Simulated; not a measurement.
# The 1T-PtTe2 bilayer (AA) under a gate, part 2 of 4

How does the 1T-PtTe2 bilayer (AA) take up charge from its gate?

Plane-wave DFT, PBE-D3(BJ), built-in PAW.

So far. Step 2 (Relaxation): The lattice constant a goes from 4.020 to 4.009 Å.

## (3) Gated layer, added electrons 0, start network

The slab is cut off from its images along the normal. A charged sheet stands for each gate, the layer takes the opposite charge, and a barrier ahead of the sheet keeps electrons from leaking to it. The uncharged case sets the zero; a dense mesh is needed because few carriers fill a small part of the zone.

The cell differs from the one that the last finished run ended in (c 47.397 → 46.175 Å).

input.yaml

```yaml
crystal:
  lattice:
    - [4.0091514137, 0.0, 0.0]
    - [-2.0045757068, 3.4720269719, 0.0]
    - [0.0, 0.0, 46.1754488008]
  atoms:
    - { symbol: Te, position: [0.6666666667, 0.3333333333, 0.4136397262] }
    - { symbol: Pt, position: [0.0, 0.0, 0.4442262848] }
    - { symbol: Te, position: [0.3333333333, 0.6666666667, 0.4736417273] }
    - { symbol: Te, position: [0.6666666667, 0.3333333333, 0.5263582727] }
    - { symbol: Pt, position: [0.0, 0.0, 0.5557737152] }
    - { symbol: Te, position: [0.3333333333, 0.6666666667, 0.5863602738] }
  periodic: [true, true, false]
  symmetry: { detect: true }
kpoints:
  mp_grid: { grid: [42, 42, 1] }
  band_path:
    path: [[0, 0, 0], [0.5, 0, 0], [0.33333333, 0.33333333, 0], [0, 0, 0]]
    npoints: 16
hamiltonian:
  xc: pbe
  dispersion: d3bj
scf:
  occupations: { method: fermi_dirac, width: 0.02585 }
  convergence: { dr2_threshold: 1.0e-10 }
output:
  forces: true
  eigenvalues: true
  dos: { projected: true, e_range: [-3, 3], de: 0.01 }
  write_potential: true
  write_density: true
  volumetric_format: npy
  elf: true
external_charges:
  - { charge: 0, barrier: 10, axis: 3, height: 30.575, sigma: 0.25 }
```

Launch:

```console
$ dft run input.yaml --threads 4 --pin off --max-ram 16384MiB --backend cpu --events-out ev --progress --plain --runs-dir out
```

Numbers of over 12 decimals in the logs are rounded to 6 here.

The log of the run:

```text
[...]
Crystal: 6 atoms, lattice volume = 642.757 Å³
Basis set: ecut = 420 eV, 12635 PW (Γ), exchange–correlation on 54×54×640 points (8 copies of the dense FFT grid, shifted against one another)
Bands: 60, of which v1, the nominal top of the filled ones, is band 50 counted from 1 (49 counted from 0)
Symmetry: 6 space group operations
k-points: 169 of 1764 (time reversal used)
[...]
SCF iter   1: F=—  HF=-52970.706716 eV  |F-HF|=—  |Δ(HF+E_count)|=         —  Δρ=1.79e-3  dr2=2.54e-2  ethr=1.77e-3  ⟨swp⟩=20.2  Hψ=77612  notcnv=0  defer=169
[...]
SCF iter  11: F=-52970.703459 eV  HF=-52970.703459 eV  |F-HF|=2.11e-10  |Δ(HF+E_count)|=   3.00e-9  Δρ=2.00e-8  dr2=2.99e-12  ethr=1.00e-12  ⟨swp⟩=11.4  Hψ=65458  notcnv=0
SCF 1 converged in 11 iterations: F = -52970.703459 eV  dr2 = 2.99e-12
[...]
NSCF: frozen V_eff on 49 k-points
[...]
SCF converged after 11 iterations
an eigenvalue changed by more than its tolerance at an iteration that met the thresholds in force, so the SCF went on 1 time: the last check found none over its tolerance
Free energy (F): -52970.703459 eV
[...]
Internal energy: -52970.698366 eV  (E = F + TS)
E sigma→0 (E₀):  -52970.700912 eV
Entropy (-TS):   -0.005093 eV (-0.849 meV/atom)
Fermi energy:    -4.199374 eV
[...]
--- Forces (eV/Å), atoms and charges each counted from 1 ---
  atom   1  Te     0.00000000     0.00000000     0.00177047
  atom   2  Pt     0.00000000     0.00000000     0.00513621
  atom   3  Te    -0.00000000     0.00000000     0.00470373
  atom   4  Te    -0.00000000    -0.00000000    -0.00468447
  atom   5  Pt     0.00000000    -0.00000000    -0.00750514
  atom   6  Te    -0.00000000    -0.00000000    -0.01785825
  external charge   1     0.00000000     0.00000000     0.01843733
  max |Σ_I F_I| component, the external charges' with the atoms': 1.26e-7 eV/Å
--- Band table (eV; the first three rows and the last of 169) ---
  k-point 0: bands = [... 46 lower, -5.1874, -4.7339, -4.7339, -3.9039, -2.8705, -2.8705, -2.2222, -2.2222, ... 6 higher]
  k-point 1: bands = [... 46 lower, -5.1932, -4.7606, -4.7368, -3.8709, -2.9228, -2.8833, -2.2746, -2.2275, ... 6 higher]
  k-point 2: bands = [... 46 lower, -5.2107, -4.8382, -4.7462, -3.7984, -3.0488, -2.9193, -2.4183, -2.2432, ... 6 higher]
  k-point 168: bands = [... 46 lower, -6.7853, -6.7851, -6.2229, -6.2220, -4.1701, -4.1688, -2.6923, -2.6914, ... 6 higher]
```

The job ended after 5.3 min (4 threads of Arm Neoverse V2, shared host; peak memory 4.1 GiB).

Reading the cycles: dr2 is the Hartree energy of the density residual (eV), the measure of convergence; HF is the Harris–Foulkes estimate of the energy, which meets the free energy F at convergence.

Numbers from this step:

* energy at zero smearing: -52970.7009 eV
* potential beyond the upper barrier and gate, less the barrier, from the Fermi level: 4.162 eV

Running mean over a fixed 2.7 Å (it still follows the layers) of the planar mean; beyond a gate it holds the 10 eV model barrier. Electron's electrostatic potential energy less the Fermi level against z:

```
z (Å)  electron's electrostatic potential energy less the Fermi level (eV)
    4                                                                 4.24
    5                                                                 4.24
    6                                                                 4.24
    7                                                                 4.24
    8                                                                 4.24
    9                                                                 4.24
   10                                                                 4.24
   11                                                                 4.24
   12                                                                 4.24
   13                                                                 4.24
   14                                                                 4.24
   15                                                                 4.23
   16                                                                 4.17
   17                                                                 3.31
   18                                                                 1.41
   19                                                                -2.73
   20                                                                -6.52
   21                                                                -6.61
   22                                                                -3.44
   23                                                                -1.09
   24                                                                -2.81
   25                                                                -6.38
   26                                                                -6.69
   27                                                                -3.67
   28                                                                0.952
   29                                                                 2.98
   30                                                                 6.98
   31                                                                 10.7
   32                                                                 13.9
   33                                                                 14.2
   34                                                                 14.2
   35                                                                 14.2
   36                                                                 14.2
   37                                                                 14.2
   38                                                                 14.2
   39                                                                 14.2
   40                                                                 14.2
   41                                                                 14.2
   42                                                                 14.2
```

The density of states has structure finer than the step of the table below, so its rows give means over 0.1 eV, whole bins alone (the curve runs from -3 to 1.99 eV). Peaks (eV: height): -2.91: 7.88, -2.55: 6.78, -2.13: 10.5, -1.47: 7.46, 0.80: 11.6, 0.83: 11.7, 1.80: 7.18.

Table of density of states by energy, zero at the Fermi level; means over each step:

energy (eV), density of states (states/eV a cell) and a bar:
```
     -2.9        6.2 ########################
     -2.8        5.3 ####################
     -2.7        4.5 #################
     -2.6        5.1 ###################
     -2.5        4.9 ##################
     -2.4        5.1 ###################
     -2.3        4.5 #################
     -2.2        5.2 ###################
     -2.1        7.6 #############################
     -2.0        4.1 ###############
     -1.9        3.9 ##############
     -1.8        3.9 ###############
     -1.7        4.1 ###############
     -1.6        5.1 ###################
     -1.5        5.2 ###################
     -1.4        5.4 ####################
     -1.3        4.1 ###############
     -1.2        3.2 ###########
     -1.1        2.9 ##########
     -1.0        2.8 ##########
     -0.9        2.1 #######
     -0.8        2.5 #########
     -0.7        2.0 #######
     -0.6        3.0 ###########
     -0.5        1.1 ###
     -0.4        0.5 #
     -0.3        0.3 
     -0.2        0.3 
     -0.1        0.4 #
      0.0        2.4 ########
      0.1        3.8 ##############
      0.2        5.1 ###################
      0.3        4.0 ###############
      0.4        3.6 #############
      0.5        3.1 ###########
      0.6        4.0 ###############
      0.7        3.3 ############
      0.8        7.8 ##############################
      0.9        2.4 ########
      1.0        2.5 #########
      1.1        3.3 ############
      1.2        4.9 ##################
      1.3        5.3 ####################
      1.4        4.3 ################
      1.5        3.9 ##############
      1.6        4.6 #################
      1.7        5.4 ####################
      1.8        5.1 ###################
      1.9        2.1 #######
```

Projected DOS per atom over height of the atomic layer and energy from the Fermi level. Layers: Te Pt Te Te Pt Te from below.

Ten even steps from '0' (0.03 states/eV) to '9' (1.19 states/eV), each cell a mean:
```
324423
649946
537735
647746
323323
856658
534435
744447
643346
000000
000000
503305
403304
514415
726627
937739
645546
755557
976679
675576
585585
696696
```
Columns: height of the atomic layer (Å) from 19.1 to 27.1 (not evenly spaced); rows upwards: energy from the Fermi level (eV) from -2.98 to 1.97.

Electronic bands along the path, in eV, zero at the Fermi level:

```
  point  band 47  band 48  band 49  band 50  band 51  band 52  band 53  band 54
      Γ    -0.99    -0.53    -0.53     0.30     1.33     1.33     1.98     1.98
halfway    -1.67    -1.55    -1.16    -0.58    -0.02     0.86     1.32     1.80
      M    -3.09    -2.75    -2.47    -1.48     0.58     0.86     1.48     1.98
halfway    -2.81    -2.44    -2.08    -1.63     0.38     0.62     0.88     1.80
      K    -2.59    -2.59    -2.02    -2.02     0.03     0.03     1.51     1.51
halfway    -1.70    -1.62    -1.42    -0.76     0.40     0.66     0.72     1.79
      Γ    -0.99    -0.53    -0.53     0.30     1.33     1.33     1.98     1.98
```

Valence density in the ca plane at fractional y = 0.000, with atoms of Pt within 0.2 Å of it. It is the smooth field of the valence electrons, not physical close to the nuclei.

Ten steps, logarithmic in the rise over the least value, from '0' (0 e/Å³) to '9' (11 e/Å³), each cell a mean:
```
00000000000000000001247998631000012479986310
00000000000000000001235776421100011357774211
00000000000000000011223444321111112234443221
00000000000000000112222222222211122222222222
00000000000000000122222212222221222222122222
00000000000000000122222112222221222222122222
00000000000000000112222222222211122222222222
00000000000000000011223333222111112223332221
00000000000000000001234665321100012245654211
00000000000000000001236897521000012368985311
00000000000000000001248999631000012479997310
```
Columns run along c (16.0 Å, from fractional 0.26 to 0.60 of the cell), rows up along a (4.0 Å). Atoms in or near the plane, at fractional coordinates: Pt at (0.44, 0.00), Pt at (0.56, 0.00).

ELF in the ca plane at fractional y = 0.000, with atoms of Pt within 0.2 Å of it. It is the smooth field of the valence electrons, not physical close to the nuclei.

Values, 6 rows by 16 columns, each cell a mean:
```
0.00 0.00 0.00 0.00 0.00 0.01 0.07 0.27 0.57 0.46 0.19 0.04 0.24 0.53 0.51 0.23
0.00 0.00 0.00 0.00 0.01 0.10 0.34 0.43 0.33 0.36 0.36 0.16 0.40 0.34 0.34 0.44
0.00 0.00 0.00 0.00 0.03 0.31 0.64 0.52 0.29 0.39 0.50 0.34 0.51 0.33 0.35 0.55
0.00 0.00 0.00 0.00 0.03 0.26 0.60 0.53 0.30 0.40 0.49 0.31 0.51 0.34 0.36 0.55
0.00 0.00 0.00 0.00 0.01 0.06 0.23 0.36 0.38 0.36 0.29 0.11 0.33 0.37 0.36 0.35
0.00 0.00 0.00 0.00 0.00 0.01 0.05 0.28 0.63 0.52 0.18 0.03 0.24 0.59 0.57 0.22
```
Columns run along c (16.0 Å, from fractional 0.26 to 0.60 of the cell), rows up along a (4.0 Å). Atoms in or near the plane, at fractional coordinates: Pt at (0.44, 0.00), Pt at (0.56, 0.00).

Electrostatic potential energy in the ca plane at fractional y = 0.000, with atoms of Pt within 0.2 Å of it. With pseudopotentials it is smooth inside the atoms' cores, unlike the true potential.

Values in eV, 6 rows by 16 columns, each cell a mean:
```
  0   0   0   0   0   0  -1  -6 -55 -36  -2  -1  -4 -48 -45  -3
  0   0   0   0   0   0  -2  -5 -12  -9  -4  -2  -4 -11 -10  -4
  0   0   0   0   0   0  -4  -9  -4  -6  -9  -4  -9  -5  -5  -9
  0   0   0   0   0   0  -3  -8  -4  -6  -7  -4  -8  -5  -5  -8
  0   0   0   0   0   0  -1  -4 -23 -15  -3  -2  -4 -20 -18  -3
  0   0   0   0   0   0  -1  -7 -62 -42  -2  -1  -4 -54 -52  -3
```
Columns run along c (16.0 Å, from fractional 0.26 to 0.60 of the cell; values clipped at the 3rd and 97th percentile), rows up along a (4.0 Å). Atoms in or near the plane, at fractional coordinates: Pt at (0.44, 0.00), Pt at (0.56, 0.00).

There is no gap.

## (4) Gated layer, added electrons 1×10¹³ per cm²

Edit input.yaml of step 3 so:

```diff
@@ -14,2 +14,3 @@
   symmetry: { detect: true }
+total_charge: -0.01392
 kpoints:
@@ -28,3 +29,2 @@
   eigenvalues: true
-  dos: { projected: true, e_range: [-3, 3], de: 0.01 }
   write_potential: true
@@ -32,4 +32,4 @@
   volumetric_format: npy
-  elf: true
 external_charges:
   - { charge: 0, barrier: 10, axis: 3, height: 30.575, sigma: 0.25 }
+  - { charge: 0.01392, axis: 3, height: 32.075, sigma: 0.5 }
```

The log of the run:

```text
[...]
Crystal: 6 atoms, lattice volume = 642.757 Å³
Basis set: ecut = 420 eV, 12635 PW (Γ), exchange–correlation on 54×54×640 points (8 copies of the dense FFT grid, shifted against one another)
Bands: 61, of which v1, the nominal top of the filled ones, is band 50 counted from 1 (49 counted from 0)
Symmetry: 6 space group operations
k-points: 169 of 1764 (time reversal used)
[...]
SCF iter   1: F=—  HF=-52971.564407 eV  |F-HF|=—  |Δ(HF+E_count)|=         —  Δρ=2.75e-2  dr2=4.33e0  ethr=3.10e-3  ⟨swp⟩=20.2  Hψ=77961  notcnv=0  defer=14
[...]
SCF iter  13: F=-52970.757071 eV  HF=-52970.757071 eV  |F-HF|=0.00e0  |Δ(HF+E_count)|=   2.98e-9  Δρ=1.46e-8  dr2=3.69e-12  ethr=1.00e-12  ⟨swp⟩=10.9  Hψ=63612  notcnv=0
SCF 1 converged in 13 iterations: F = -52970.757071 eV  dr2 = 3.69e-12
[...]
SCF converged after 13 iterations
[...]
Free energy (F): -52970.757071 eV
[...]
Internal energy: -52970.751816 eV  (E = F + TS)
E sigma→0 (E₀):  -52970.754444 eV
Entropy (-TS):   -0.005256 eV (-0.876 meV/atom)
Fermi energy:    -3.865931 eV
[...]
--- Forces (eV/Å), atoms and charges each counted from 1 ---
  atom   1  Te    -0.00000000    -0.00000000    -0.00056212
  atom   2  Pt    -0.00000000     0.00000000     0.00599905
  atom   3  Te    -0.00000000     0.00000000     0.00633063
  atom   4  Te     0.00000000    -0.00000000    -0.01237513
  atom   5  Pt     0.00000000    -0.00000000    -0.00536179
  atom   6  Te    -0.00000000     0.00000000    -0.01330648
  external charge   1     0.00000000     0.00000000     0.02053402
  external charge   2     0.00000000     0.00000000    -0.00125827
  max |Σ_I F_I| component, the external charges' with the atoms': 9.83e-8 eV/Å
--- Band table (eV; the first three rows and the last of 169) ---
  k-point 0: bands = [... 46 lower, -4.8564, -4.4033, -4.4033, -3.5795, -2.5403, -2.5403, -1.8915, -1.8915, ... 7 higher]
  k-point 1: bands = [... 46 lower, -4.8622, -4.4302, -4.4062, -3.5461, -2.5927, -2.5530, -1.9439, -1.8968, ... 7 higher]
  k-point 2: bands = [... 46 lower, -4.8796, -4.5083, -4.4156, -3.4724, -2.7190, -2.5890, -2.0877, -1.9124, ... 7 higher]
  k-point 168: bands = [... 46 lower, -6.4537, -6.4534, -5.8986, -5.8884, -3.8469, -3.8369, -2.3658, -2.3633, ... 7 higher]
```

Run time: 5.6 min. Hardware: 4 threads; peak memory 4.2 GiB.

Numbers from this step:

- energy at zero smearing: -52970.7544 eV
- potential beyond the upper barrier and gate, less the barrier, from the Fermi level: 3.491 eV

The electronic bands at the labelled points (eV, zero at the Fermi level):

```
  point  band 47  band 48  band 49  band 50  band 51  band 52  band 53  band 54
      Γ    -0.99    -0.54    -0.54     0.29     1.33     1.33     1.97     1.97
halfway    -1.67    -1.55    -1.17    -0.59    -0.02     0.86     1.31     1.80
      M    -3.09    -2.75    -2.47    -1.48     0.57     0.85     1.47     1.97
halfway    -2.81    -2.44    -2.09    -1.64     0.38     0.61     0.87     1.80
      K    -2.59    -2.59    -2.03    -2.02     0.02     0.03     1.50     1.50
halfway    -1.70    -1.63    -1.42    -0.77     0.40     0.65     0.71     1.78
      Γ    -0.99    -0.54    -0.54     0.29     1.33     1.33     1.97     1.97
```

Against the uncharged case this takes +0.67 V.

## (5) Gated layer, added electrons 3×10¹³ per cm²

Edit input.yaml of step 4 so:

```diff
@@ -14,3 +14,3 @@
   symmetry: { detect: true }
-total_charge: -0.01392
+total_charge: -0.04176
 kpoints:
@@ -34,2 +34,2 @@
   - { charge: 0, barrier: 10, axis: 3, height: 30.575, sigma: 0.25 }
-  - { charge: 0.01392, axis: 3, height: 32.075, sigma: 0.5 }
+  - { charge: 0.04176, axis: 3, height: 32.075, sigma: 0.5 }
```

The log of the run:

```text
[...]
Crystal: 6 atoms, lattice volume = 642.757 Å³
Basis set: ecut = 420 eV, 12635 PW (Γ), exchange–correlation on 54×54×640 points (8 copies of the dense FFT grid, shifted against one another)
Bands: 61, of which v1, the nominal top of the filled ones, is band 50 counted from 1 (49 counted from 0)
Symmetry: 6 space group operations
k-points: 169 of 1764 (time reversal used)
[...]
--- Band table (eV; the first three rows and the last of 169) ---
  k-point 0: bands = [... 46 lower, -4.2022, -3.7493, -3.7493, -2.9387, -1.8873, -1.8873, -1.2372, -1.2372, ... 7 higher]
  k-point 1: bands = [... 46 lower, -4.2079, -3.7765, -3.7522, -2.9043, -1.9399, -1.9001, -1.2897, -1.2425, ... 7 higher]
  k-point 2: bands = [... 46 lower, -4.2252, -3.8557, -3.7616, -2.8282, -2.0671, -1.9361, -1.4338, -1.2581, ... 7 higher]
  k-point 168: bands = [... 46 lower, -5.7982, -5.7973, -5.2568, -5.2287, -3.2078, -3.1809, -1.7221, -1.7126, ... 7 higher]
[key lines of the parts left out:]
SCF converged after 14 iterations
Free energy (F): -52970.838627 eV
Fermi energy:    -3.207213 eV
```

Run time: 6.1 min. Hardware: 4 threads; peak memory 4.2 GiB.

Against the uncharged case this takes +1.99 V.

## (6) Gated layer, added electrons 6×10¹³ per cm²

Edit input.yaml of step 5 so:

```diff
@@ -14,3 +14,3 @@
   symmetry: { detect: true }
-total_charge: -0.04176
+total_charge: -0.083519
 kpoints:
@@ -34,2 +34,2 @@
   - { charge: 0, barrier: 10, axis: 3, height: 30.575, sigma: 0.25 }
-  - { charge: 0.04176, axis: 3, height: 32.075, sigma: 0.5 }
+  - { charge: 0.083519, axis: 3, height: 32.075, sigma: 0.5 }
```

The log of the run:

```text
[...]
Crystal: 6 atoms, lattice volume = 642.757 Å³
Basis set: ecut = 420 eV, 12635 PW (Γ), exchange–correlation on 54×54×640 points (8 copies of the dense FFT grid, shifted against one another)
Bands: 61, of which v1, the nominal top of the filled ones, is band 50 counted from 1 (49 counted from 0)
Symmetry: 6 space group operations
k-points: 169 of 1764 (time reversal used)
[...]
--- Band table (eV; the first three rows and the last of 169) ---
  k-point 0: bands = [... 46 lower, -3.2426, -2.7891, -2.7891, -2.0005, -0.9293, -0.9293, -0.2764, -0.2764, ... 7 higher]
  k-point 1: bands = [... 46 lower, -3.2482, -2.8167, -2.7920, -1.9645, -0.9823, -0.9421, -0.3291, -0.2817, ... 7 higher]
  k-point 2: bands = [... 46 lower, -3.2655, -2.8974, -2.8014, -1.8845, -1.1110, -0.9781, -0.4735, -0.2974, ... 7 higher]
  k-point 168: bands = [... 46 lower, -4.8372, -4.8346, -4.3135, -4.2606, -2.2702, -2.2188, -0.7778, -0.7577, ... 7 higher]
[key lines of the parts left out:]
SCF converged after 13 iterations
Free energy (F): -52970.897976 eV
Fermi energy:    -2.241801 eV
```

Run time: 4.7 min. Hardware: 4 threads; peak memory 4.2 GiB; 19 min of CPU time.

Electronic bands along the path, in eV, zero at the Fermi level:

```
  point  band 47  band 48  band 49  band 50  band 51  band 52  band 53  band 54
      Γ    -1.00    -0.55    -0.55     0.24     1.31     1.31     1.97     1.97
halfway    -1.70    -1.58    -1.17    -0.63    -0.05     0.85     1.28     1.79
      M    -3.10    -2.78    -2.48    -1.51     0.54     0.84     1.44     1.96
halfway    -2.82    -2.47    -2.11    -1.64     0.35     0.59     0.85     1.76
      K    -2.60    -2.59    -2.07    -2.02    -0.03     0.02     1.46     1.48
halfway    -1.71    -1.66    -1.44    -0.80     0.38     0.61     0.70     1.77
      Γ    -1.00    -0.55    -0.55     0.24     1.31     1.31     1.97     1.97
```

Against the uncharged case this takes +3.94 V.

(Continued in part 3 of 4.)

[Logs are printed without paths, hosts, clocks, repeated set-up lines and the standing remarks that a program may print on its own settings, such as how far it seeks lower states.]

[Hosts, paths, dates, database ids (printed as entryN), source tags and the programs' standing remarks are cut or masked in the printed files.]

[Maps of the electrostatic potential energy from the program leave out the sawtooth potential of an applied field or a dipole correction, so their vacuum need not be flat; planar profiles and work functions include it.]
